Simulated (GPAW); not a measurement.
Entries from a set of simulations; values are calculated unless marked as measured.

```cif
data_crse2
_symmetry_space_group_name_H-M 'P 1'
_symmetry_Int_Tables_number 1
_cell_length_a 3.2103
_cell_length_b 3.2103
_cell_length_c 14.3000
_cell_angle_alpha 90.000
_cell_angle_beta 90.000
_cell_angle_gamma 120.000
_cell_volume 127.63
loop_
_atom_site_label
_atom_site_type_symbol
_atom_site_fract_x
_atom_site_fract_y
_atom_site_fract_z
_atom_site_occupancy
Cr1 Cr 0.33333 0.66667 0.50000 1
Se2 Se 0.66667 0.33333 0.60999 1
Se3 Se 0.66667 0.33333 0.39001 1
_calc_subject 'CrSe2 (2H monolayer): G0W0 with GPAW, start to end'
_calc_method 'DFT, PBE, plane waves, PAW (and 1 further level or step)'
_calc_program 'GPAW 26.7.0'
_calc_settings_of_one_run 'cutoff 550 eV, GPAW PAW setups 1.2.1 data release, 9×9×1 k-mesh'
_calc_cost '4 runs, 5.2 min in all on 4 MPI ranks of Arm Neoverse V1, shared host (the runs of this entry)'
_calc_notes 'Values taken over the cell’s volume include its vacuum. The start is a generated structure, not a measured one. Limits: no spin polarisation; no spin-orbit coupling. Bands and cutoff are finite, so the gap is not at the basis limit. The miss can reach some tenths of an eV and take either sign; the mesh is an error of its own. The runs have no spin polarisation. For a closed low-spin shell that is the natural state; where a d or f shell is open it is a constraint, and the gap is then not the crystal’s own.'
_calc_pbe_gap '0.74 eV, direct'
_calc_g0w0_gap_on_the_mesh '1.22 eV'
_calc_gw_settings '12×12×1 mesh, 96 bands, screening to 48 eV, full frequency, Hilbert transform'
_calc_known_limits 'not at the basis limit; no spin polarisation; d states lean on the start; no spin-orbit coupling'
```

[Paths, hosts, dates, memory and timing lines, banners, echoed tables and standing remarks are left out of the program output.]

[Logs are printed without paths, hosts, clocks, repeated set-up lines and the standing remarks that a program may print on its own settings, such as how far it seeks lower states.]

[Runs of the session that timed out or met a known fault of the program may be left out.]

[Hosts, paths, dates, database ids (printed as entryN), source tags and the programs' standing remarks are cut or masked in the printed files.]
